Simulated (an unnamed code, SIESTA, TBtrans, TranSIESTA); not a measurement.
# Green-function transport: two Li(110) faces with their outer planes 3.9 Å apart, part 2 of 4

A study of how the conductance of two Li(110) faces with their outer planes 3.9 Å apart changes with the level of theory. The current runs along the third cell vector; the first and last atoms are layers of the leads.

SIESTA 5.4.2, TranSIESTA 5.4.2, TBtrans 5.4.2 and the unnamed code; PBE, numerical atomic orbitals (DZP), PseudoDojo norm-conserving files converted to PSML; other levels are named step by step (the session's first sound run).

So far. Step 2 (The electrode): SIESTA lists orbital radii in bohr. The longest on the lead's atoms, 8.99 bohr, is 4.76 Å, so two such orbitals overlap up to 9.51 Å; the nearest atoms of layers two apart are 12.28 Å apart. The projectors of the pseudopotentials let the Hamiltonian reach a little farther than the overlap. Step 3 (The junction at zero bias, case PBE, DZP): The open region is not held to a fixed charge; it ends 0.0014 electron over neutrality, which is small.

### Step 4. T(E) at 0 V, case PBE, DZP

This step: PBE, numerical atomic orbitals (DZP), PseudoDojo norm-conserving files converted to PSML; open system by non-equilibrium Green functions (TBtrans 5.4.2).

T(E) comes from the Green function of the saved Hamiltonian with both leads attached, energy by energy.

Input file TBT.fdf:

```
TS.Voltage 0 eV
%block TBT.k
  14 0 0 0.0
  0 18 0 0.0
  0 0 1 0.0
%endblock TBT.k
%block TBT.Contour.line
  from -1.02 eV to 1.02 eV
  delta 0.04 eV
  method mid-rule
%endblock TBT.Contour.line
TBT.T.Bulk true
TBT.DOS.Gf true
TBT.T.Eig 0
TBT.Elecs.Eta 0.0001 eV
%include DEV.fdf
```

The run is started by

```bash
> OMP_NUM_THREADS=1 mpirun -n 4 tbtrans TBT.fdf > dzp.tbt0.out
```

Numbers of over 12 decimals in the logs are rounded to 6 here.

Log:

```text
[set-up: chosen lines alone; mixer, timer, moment and ruler lines and repeats of a warning are left out throughout]
                           *  WELCOME TO TBtrans  *
reinit: Reading from file TBT.fdf
reinit: System Label: DEV
tbt: Number of transport k-points = 128
tbt: Electronic temperature (reference)             =  300.0000 K
tbt: No applied bias
tbt:           >> Electrodes <<
tbt: >> Left
tbt:   Chemical shift                               =    0.000000 eV
tbt:   Electronic temperature                       =  300.000000 K
tbt:   Electrode self-energy imaginary Eta          =  0.1000E-03 eV
tbt: >> Right
tbt:   Chemical shift                               =    0.000000 eV
tbt:   Electronic temperature                       =  300.000000 K
tbt:   Electrode self-energy imaginary Eta          =  0.1000E-03 eV
ts:              >> TBtrans contour <<
 Left principal cell is perfect!
 Right principal cell is perfect!
Region (4): [A]-device
  [ 5 -- 8 ]
  [ 1 -- 4 ]
  [ 5 -- 7 ]
  [ 9 -- 12 ]
  [ 6 -- 8 ]
Region (2): [TRI] device region
tbt: Estimated file size of DEV.TBT.nc: 1.876 MB
[...]
Currents (ensure entire Fermi function window):
Left -> Right, V [V] / I [A]:  0.00000     V /  0.00000     A
Left -> Right, V [V] / P [W]:  0.00000     V /  0.00000     W
```

Numbers from this step:

| Item | Value |
| --- | --- |
| transmission at the Fermi level | 0.4841 |
| open channels of the lead | 0.8606 |
| conductance | 0.4838 G₀ |
| conductance per area | 4.48e14 S/m² |
| thermopower | -2.320 μV/K |

One spin. Table of transmission by energy, zero at the Fermi level:

```
energy (eV)  transmission
     -1.000         0.293
     -0.920         0.310
     -0.880         0.318
     -0.800         0.334
     -0.720         0.351
     -0.640         0.367
     -0.600         0.374
     -0.520         0.387
     -0.440         0.402
     -0.360         0.418
     -0.320         0.426
     -0.240         0.442
     -0.160         0.457
     -0.120         0.464
     -0.040         0.478
      0.000         0.484
      0.040         0.490
      0.120         0.500
      0.160         0.504
      0.240         0.508
      0.320         0.508
      0.360         0.506
      0.440         0.506
      0.520         0.496
      0.600         0.493
      0.640         0.495
      0.720         0.497
      0.800         0.498
      0.880         0.485
      0.920         0.482
      1.000         0.471
```

At the mean Fermi level; k in fractions of b1, b2. Transmission by k, the first 40 of 128 rows:

```
      k1         k2    weight         t
 -0.4286   1.57e-17  0.007937    0.4195
 -0.3571  -1.40e-17  0.007937    0.5828
 -0.2857  -3.10e-18  0.007937    0.7871
 -0.2143   7.83e-18  0.007937    0.9709
 -0.1429  -1.55e-18  0.007937     0.967
-0.07143  -7.75e-19  0.007937    0.7782
       0          0  0.003968    0.6613
     0.5  -2.50e-17  0.003968    0.1487
 -0.4286    0.05556  0.007937    0.2946
 -0.3571    0.05556  0.007937    0.4822
 -0.2857    0.05556  0.007937     0.658
 -0.2143    0.05556  0.007937    0.8741
 -0.1429    0.05556  0.007937    0.9985
-0.07143    0.05556  0.007937     0.918
       0    0.05556  0.007937    0.7575
 0.07143    0.05556  0.007937    0.7542
  0.1429    0.05556  0.007937    0.9116
  0.2143    0.05556  0.007937    0.9991
  0.2857    0.05556  0.007937    0.8779
  0.3571    0.05556  0.007937    0.6635
  0.4286    0.05556  0.007937    0.4977
     0.5    0.05556  0.007937    0.2897
 -0.4286     0.1111  0.007937  3.39e-10
 -0.3571     0.1111  0.007937    0.3583
 -0.2857     0.1111  0.007937    0.5151
 -0.2143     0.1111  0.007937    0.7107
 -0.1429     0.1111  0.007937    0.9145
-0.07143     0.1111  0.007937         1
       0     0.1111  0.007937    0.9366
 0.07143     0.1111  0.007937    0.8756
  0.1429     0.1111  0.007937    0.9301
  0.2143     0.1111  0.007937    0.9996
  0.2857     0.1111  0.007937    0.9252
  0.3571     0.1111  0.007937    0.7256
  0.4286     0.1111  0.007937    0.5293
     0.5     0.1111  0.007937    0.3687
 -0.4286     0.1667  0.007937    0.1599
 -0.3571     0.1667  0.007937    0.0741
 -0.2857     0.1667  0.007937    0.3794
 -0.2143     0.1667  0.007937    0.5275
```

Mulliken DOS an atom, one spin over height of the atomic layer and energy from the Fermi level.

Ten even steps from '0' (0.139 states/eV) to '9' (0.253 states/eV), each cell a mean:
```
2662
4884
5995
5995
3883
4994
4994
4994
5995
6996
6996
5885
4884
4774
2662
1551
0440
0440
2442
2442
1441
1331
```
Columns: height of the atomic layer (Å) from 10.9 to 19.7 (not evenly spaced); rows upwards: energy from the Fermi level (eV) from -1 to 1.

One spin. Open channels of the lead against energy, zero at the Fermi level:

energy (eV), open channels of the lead and a bar from the least value:
```
   -1.000      0.638 
   -0.920      0.639 
   -0.800      0.678 ####
   -0.720      0.686 #####
   -0.600      0.686 #####
   -0.520      0.686 #####
   -0.440      0.718 #########
   -0.320      0.773 ###############
   -0.240      0.805 ##################
   -0.160      0.821 ####################
   -0.040      0.861 ########################
    0.000      0.861 ########################
    0.040      0.869 #########################
    0.160      0.884 ###########################
    0.240      0.892 ###########################
    0.320      0.900 ############################
    0.440      0.908 #############################
    0.520      0.916 ##############################
    0.600      0.845 ######################
    0.720      0.861 ########################
    0.800      0.845 ######################
    0.920      0.805 ##################
    1.000      0.750 ############
```

One spin; device region. Table of density of states, device by energy, zero at the Fermi level; read off at these points:

```
energy (eV)  density of states, device (states/eV)
     -1.000                                  0.671
     -0.920                                  0.692
     -0.800                                  0.719
     -0.760                                  0.733
     -0.720                                  0.727
     -0.600                                  0.681
     -0.520                                  0.647
     -0.440                                  0.692
     -0.320                                  0.772
     -0.240                                  0.831
     -0.160                                  0.855
     -0.040                                  0.907
      0.000                                  0.923
      0.040                                  0.931
      0.160                                  0.922
      0.240                                  0.904
      0.320                                  0.859
      0.400                                  0.902
      0.440                                  0.890
      0.520                                  0.872
      0.600                                  0.824
      0.720                                  0.902
      0.800                                  0.911
      0.920                                  0.844
      1.000                                  0.738
```

The conductance is 0.484 G0. By hand: With G0 = 2e²/h = 77.48 µS, G = 0.484 × 77.48 µS = 37.5 µS, a resistance of 26.7 kΩ a cell. Mott's formula S = −(π²k²T/3e) d ln T/dE has the factor 7.33 µV/K × eV at 300 K; T(−0.05 eV) = 0.4759 and T(+0.05 eV) = 0.4916 give a slope of 0.324 per eV and S ≈ -2.37 µV/K, against -2.32 from the full integral. Per area that is a resistance of 0.00223 Ω µm², or 0.978 fΩ m² once the contact resistance of the lead's 0.8607 channels (thermal mean) is taken off.

### Step 5. The same cell by plane waves

This step: PBE, plane waves with PAW; transmission by layers (unnamed code).

Plane waves have no basis tied to the atoms, so this run checks the orbital bases from outside. It uses PAW potentials and a periodic cell whose end atoms stand for the leads. Level: PBE, plane waves with PAW; transmission by layers.

Input file input.yaml:

```yaml
crystal:
  lattice:
    - [3.44, 0.0, 0.0]
    - [1.72, 2.4324473273, 0.0]
    - [0.0, 0.0, 30.6569206001]
  atoms:
    - { symbol: Li, position: [0.0, 0.0, 0.0396720753] }
    - { symbol: Li, position: [0.5, 0.0, 0.119016226] }
    - { symbol: Li, position: [0.0, 0.0, 0.1983603767] }
    - { symbol: Li, position: [0.5, 0.0, 0.2777045274] }
    - { symbol: Li, position: [0.0, 0.0, 0.357048678] }
    - { symbol: Li, position: [0.5, 0.0, 0.4363928287] }
    - { symbol: Li, position: [0.0, 0.0, 0.5636071713] }
    - { symbol: Li, position: [0.5, 0.0, 0.642951322] }
    - { symbol: Li, position: [0.0, 0.0, 0.7222954726] }
    - { symbol: Li, position: [0.5, 0.0, 0.8016396233] }
    - { symbol: Li, position: [0.0, 0.0, 0.880983774] }
    - { symbol: Li, position: [0.5, 0.0, 0.9603279247] }
kpoints:
  mp_grid: { grid: [8, 10, 1] }
hamiltonian:
  xc: pbe
scf:
  occupations: { method: fermi_dirac, width: 0.05 }
output:
  transmission: { leads: [[0, 2]], e_range: [-1.0, 1.0], de: 0.04, kmesh: [14, 18] }
  write_potential: true
  write_density: true
  volumetric_format: npy
```

The run is started by

```bash
> dft run input.yaml --threads 4 --pin off --max-ram 8192MiB --backend cpu --events-out ev --progress --plain --runs-dir out
```

Log:

```text
Warning: crystal.symmetry: narrowed to the stabiliser of the k-point mesh — unitary ops 8 → 4; excluded 4 operations that carry a point of the 8×10×1 mesh (shift [0, 0, 0]) off the mesh (the run samples exactly the mesh kpoints.mp_grid names, as under crystal.symmetry.detect: false, and its converged state has the mesh's symmetry, not the crystal's; ε∞, the Born charges and the force constants of a linear response (`dielectric:` by the response, `phonons.method: dfpt`) are averaged over those of the crystal's operations that the state keeps within a tolerance, where `mesh_tensors`, `unaveraged_element` or `gamma_mean_max_change_ev_ang2` stands beside them; [rest of the remark cut]
Engine: dft, x86_64-unknown-linux-gnu
Pseudopotentials: kind: paw
Pseudopotential: Li, paw, valence charge 3, recommended cutoff 420 eV (normal), Li.paw
Functional definition: PBE
  parameter kappa = 0.804
  parameter beta = 0.066725
  exchange = pbe_x(kappa = kappa, mu = beta*pi^2/3)
  correlation = pbe_c(beta = beta)
Crystal: 12 atoms, lattice volume = 256.525 Å³
Basis set: ecut = 420 eV, 4939 PW (Γ)
Bands: 30, of which v1, the nominal top of the filled ones, is band 18 counted from 1 (17 counted from 0)
Symmetry: 4 space group operations
k-points: 42 of 80
Non-local potential: Li, projectors of the file, l = 0: 3, l = 1: 2, l = 2: 1
PAW form: soft (Blöchl's): semilocal exchange-correlation on the pseudo side does not see the compensation charge
PAW one-centre angular grid: Li, 110 points (default); XC on 64 Gauss nodes
Initial density: superposition of atomic densities (neutral atoms: chi_scale 0, normalization atom), corrected by the library's trained network
Initial wavefunctions: pseudopotential atomic-orbital guess
Functional: x = pbe(κ = 0.804, μ = 0.219515), c = pbe(β = 0.066725)
SCF iter   1: F=—  HF=-2456.005276 eV  |F-HF|=—  |Δ(HF+E_count)|=         —  Δρ=1.39e-3  dr2=7.02e-1  ethr=1.77e-3  ⟨swp⟩=8.7  Hψ=7085  notcnv=0  defer=48
preconditioner: auto → Kerker (q_TF=auto, 1.967 Å⁻¹)  [metal: Δε(μ)=0.025 eV  Ē_g=4.002 eV  σ=0.050 eV  W_gap=0.12  n_scr=18 (ndim 8)  ℏωp=8.0 eV  f_vac=0.000  D(μ)=5.93/eV (n_scr^D=18)]
SCF iter   2: F=—  HF=-2455.996881 eV  |F-HF|=—  |Δ(HF+E_count)|=   8.40e-3  Δρ=7.68e-4  dr2=1.94e-1  ethr=1.77e-3  ⟨swp⟩=1.2  Hψ=1612  notcnv=0  defer=30
SCF iter   3: F=—  HF=-2455.993650 eV  |F-HF|=—  |Δ(HF+E_count)|=   3.23e-3  Δρ=1.16e-4  dr2=2.09e-4  ethr=5.38e-4  ⟨swp⟩=1.0  Hψ=1136  notcnv=0  defer=57
SCF iter   4: F=—  HF=-2455.993631 eV  |F-HF|=—  |Δ(HF+E_count)|=   1.93e-5  Δρ=5.68e-5  dr2=5.60e-5  ethr=5.82e-7  ⟨swp⟩=1.0  Hψ=1136  notcnv=0  defer=69
SCF iter   5: F=—  HF=-2455.993632 eV  |F-HF|=—  |Δ(HF+E_count)|=   9.57e-7  Δρ=1.20e-5  dr2=2.25e-6  ethr=1.55e-7  ⟨swp⟩=1.0  Hψ=1164  notcnv=0  defer=69
SCF iter   6: F=—  HF=-2455.993632 eV  |F-HF|=—  |Δ(HF+E_count)|=   1.02e-7  Δρ=3.84e-6  dr2=7.13e-7  ethr=2.78e-10  ⟨swp⟩=9.5  Hψ=4891  notcnv=0
SCF iter   7: F=-2455.993632 eV  HF=-2455.993632 eV  |F-HF|=9.07e-8  |Δ(HF+E_count)|=   1.24e-8  Δρ=1.21e-6  dr2=9.73e-8  ethr=2.78e-10  ⟨swp⟩=1.0  Hψ=2568  notcnv=0
SCF 1 converged in 7 iterations: F = -2455.993632 eV  dr2 = 9.73e-8
  greatest PAW one-centre occupation: 1.000 electrons in one spin orbital (limit 2), on the Li atom at site 6 (counted from 0), in its partial waves of l = 0
transmission: 494 of 4864 steps passed
transmission: 980 of 4864 steps passed
[...]
transmission: 4864 of 4864 steps passed
SCF converged after 7 iterations
Free energy (F): -2455.993632 eV
Harris-Foulkes:  -2455.993632 eV  (|F-HF|=9.07e-8)
Internal energy: -2455.944839 eV  (E = F + TS)
E sigma→0 (E₀):  -2455.969235 eV
Entropy (-TS):   -0.048793 eV (-4.066 meV/atom)
Fermi energy:    0.875383 eV
--- Per-component energies (eV) ---
  E_band       = -1103.605859
  E_kinetic    = 253.341615
  E_local      = -1766.997588  (includes V_loc(G=0)·N_el)
  E_nonlocal   = -399.037199
  E_hartree    = 557.664460
  E_xc         = -120.150312
  E_vxc        = -154.646816  (∫ρ·V_xc dr)
  E_paw        = -252.094072  (= ΣΔE_a)
  E_vpaw       = -151.600227  (= ΣTr[D̂ρ^β])
  E_aug_tail   = 0.000064  (compensation charges beyond the density's cutoff)
  E_ewald      = -728.671807
  E_smearing   = -0.048793  (= −TS)
  E_closure    = 0.000000  (closes the sum)
  Σ components = -2455.993632   (vs F -2455.993632, Δ=0.00e0)
--- Band table (eV; the first three rows and the last of 42) ---
  k-point 0: bands = [... 14 lower, -2.4951, -2.2352, -2.0801, -1.6199, -1.4420, -0.7491, -0.6209, 0.2820, ... 8 higher]
  k-point 1: bands = [... 14 lower, -2.3036, -2.0432, -1.8853, -1.4245, -1.2415, -0.5474, -0.4102, 0.5098, ... 8 higher]
  k-point 2: bands = [... 14 lower, -1.7289, -1.4666, -1.3006, -0.8380, -0.6404, 0.0561, 0.2194, 1.1774, ... 8 higher]
  k-point 41: bands = [... 14 lower, 0.8714, 0.8714, 0.9283, 0.9283, 1.0076, 1.0076, 1.0626, 1.0626, ... 8 higher]
--- Transmission ---
  basis      : 69 plane waves across, 38 finite elements along
  points     : 128, standing for a mesh of 14 x 18
  energies   : 51 from -1.000000 to 1.000000 eV about the Fermi level, 0.040000 eV apart; the leads are filled to 0.000000 eV, and channels, transmission and decay are at 0.000000 eV
  crystal 0  : Li2, at the sites [0, 2], period 4.8649 Å, over 29.19 Å; its Hamiltonian steps by up to 4.4 meV
    offset         : up to 0.0000 Å between an atom of the period and one for which it stands
    channels       : 8.690476e-1 a spin
    conductance    : none, the energies end too early or step too widely for 300 K: set another output.transmission.e_range or a lower de, or, where they end at an eighth of basis.ecutwfc, a higher one
    slowest decay  : 0.1841 /Å at (0.0714, 0.5000)
  junction   : crystal 0 to crystal 0, 0.70 to 26.49 Å
    transmission   : 4.720419e-1 a spin
    conductance    : none, the energies end too early or step too widely for 300 K: set another output.transmission.e_range or a lower de, or, where they end at an eighth of basis.ecutwfc, a higher one
```

The job ended after 75 s (4 threads; peak memory 0.74 GiB).

In the SCF lines HF is the Harris–Foulkes energy and dr2 the Hartree energy of the density residual, in eV; the loop may stop once dr2 is under the threshold and the program's other checks hold. Hψ counts applications of the Hamiltonian.

Numbers from this step:

| Quantity | Value |
| --- | --- |
| free energy | -2455.9936 eV |
| transmission at the Fermi level | 0.4720 |

One spin. The transmission by energy, zero at the Fermi level:

```
energy (eV)  transmission
     -1.000         0.291
     -0.960         0.298
     -0.880         0.315
     -0.840         0.323
     -0.800         0.331
     -0.720         0.346
     -0.680         0.348
     -0.640         0.361
     -0.560         0.373
     -0.520         0.384
     -0.440         0.395
     -0.400         0.405
     -0.360         0.412
     -0.280         0.426
     -0.240         0.431
     -0.200         0.441
     -0.120         0.454
     -0.080         0.459
     -0.040         0.466
      0.000         0.472
      0.040         0.476
      0.080         0.476
      0.120         0.483
      0.200         0.489
      0.240         0.489
      0.280         0.487
      0.360         0.492
      0.400         0.492
      0.440         0.492
      0.520         0.479
      0.560         0.482
      0.640         0.488
      0.680         0.488
      0.720         0.489
      0.800         0.484
      0.840         0.479
      0.880         0.478
      0.960         0.465
      1.000         0.466
```

One spin. Open channels of the lead against energy, zero at the Fermi level:

```
energy (eV)  open channels of the lead
     -1.000                      0.631
     -0.920                      0.639
     -0.880                      0.639
     -0.800                      0.687
     -0.720                      0.687
     -0.640                      0.687
     -0.600                      0.687
     -0.520                      0.687
     -0.440                      0.710
     -0.360                      0.774
     -0.320                      0.782
     -0.240                      0.806
     -0.160                      0.821
     -0.120                      0.837
     -0.040                      0.861
      0.000                      0.869
      0.040                      0.869
      0.120                      0.877
      0.160                      0.893
      0.240                      0.885
      0.320                      0.877
      0.360                      0.909
      0.440                      0.885
      0.520                      0.845
      0.600                      0.837
      0.640                      0.845
      0.720                      0.845
      0.800                      0.853
      0.880                      0.806
      0.920                      0.742
      1.000                       0.75
```

The transmission at the Fermi level is 0.472.

The transmission at the Fermi level comes to 0.472.

(Continued in part 3 of 4.)

[Logs are printed without paths, hosts, clocks, repeated set-up lines and the standing remarks that a program may print on its own settings, such as how far it seeks lower states.]

[Hosts, paths, dates, database ids (printed as entryN), source tags and the programs' standing remarks are cut or masked in the printed files.]

[The hand estimate by Mott's formula is printed only where it lies within 25 % of the full integral.]
